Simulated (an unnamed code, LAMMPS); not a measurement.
# What went wrong? water on AlN(10-10) at 360 K (216 atoms)

Program: the unnamed code. The cell: 48 N, 48 Al, 40 O and 80 H.

Contents of input.yaml:

```yaml
crystal:
  lattice:
    - [9.336, 0.0, 0.0]
    - [0.0, 9.964, 0.0]
    - [0.0, 0.0, 24.48547]
  atoms:
    - { symbol: "N", position: [0.18333, 0.05997, 0.14676] }
    - { symbol: Al, position: [0.18333, 0.25, 0.14676] }
    - { symbol: Al, position: [0.18333, 0.0, 0.0] }
    - { symbol: "N", position: [0.18333, 0.30997, 0.0] }
    - { symbol: "N", position: [0.01667, 0.05997, 0.03669] }
    - { symbol: Al, position: [0.01667, 0.25, 0.03669] }
    - { symbol: Al, position: [0.01667, 0.0, 0.11007] }
    - { symbol: "N", position: [0.01667, 0.30997, 0.11007] }
    - { symbol: "N", position: [0.18333, 0.05997, 0.3669] }
    - { symbol: Al, position: [0.18333, 0.25, 0.3669] }
    - { symbol: Al, position: [0.18333, 0.0, 0.22014] }
    - { symbol: "N", position: [0.18333, 0.30997, 0.22014] }
    - { symbol: "N", position: [0.01667, 0.05997, 0.25683] }
    - { symbol: Al, position: [0.01667, 0.25, 0.25683] }
    - { symbol: Al, position: [0.01667, 0.0, 0.3302] }
    - { symbol: "N", position: [0.01667, 0.30997, 0.3302] }
    - { symbol: "N", position: [0.18333, 0.55997, 0.14676] }
    - { symbol: Al, position: [0.18333, 0.75, 0.14676] }
    [... 192 atom lines left out ...]
    - { symbol: O, position: [0.0515, 0.63567, 0.65704] }
    - { symbol: H, position: [0.95717, 0.68228, 0.66088] }
    - { symbol: H, position: [0.09586, 0.62413, 0.69392] }
    - { symbol: O, position: [0.79469, 0.51875, 0.7538] }
    - { symbol: H, position: [0.6975, 0.50202, 0.76955] }
    - { symbol: H, position: [0.85627, 0.43784, 0.7595] }
kpoints:
  mp_grid: { grid: [1, 1, 1] }
hamiltonian:
  xc: pbe
  dispersion: d4
scf:
  occupations: { method: fermi_dirac, width: 0.025 }
  max_iter: 50
output:
  forces: true
basis:
  ENCUT: 400
```

Run with:

```console
$ dft run input.yaml --threads 8 --pin off --max-ram 15872MiB --backend cpu --events-out ev --progress --plain --runs-dir out
```

The log of the run:

```text
Error: YAML parse error: error: line 234 column 3: unknown field `ENCUT`, expected one of ecutwfc, ecutrho_ratio, smooth_cutoff_half_width, xc_grid, low_memory, fft_grid_basis, precision, gaussian, splines
   --> <input>:234:3
    |
232 |   forces: true
233 | basis:
234 |   ENCUT: 400
    |   ^ unknown field `ENCUT`, expected one of ecutwfc, ecutrho_ratio, smooth_cutoff_half_width, xc_grid, low_memory, fft_grid_basis, precision, gaussian, splines
```

Run time: 0.02 s. Hardware: 8 threads of AMD EPYC 9R45, shared host; peak memory 0.03 GiB.

Q: Name the fault and the fix.

A keyword of another program: basis.ENCUT = 400.

The fix is to take the foreign keyword out.

The program refused it before any cycle.

[Logs are printed without paths, hosts, clocks, repeated set-up lines and the standing remarks that a program may print on its own settings, such as how far it seeks lower states.]

[Hosts, paths, dates, database ids (printed as entryN), source tags and the programs' standing remarks are cut or masked in the printed files.]
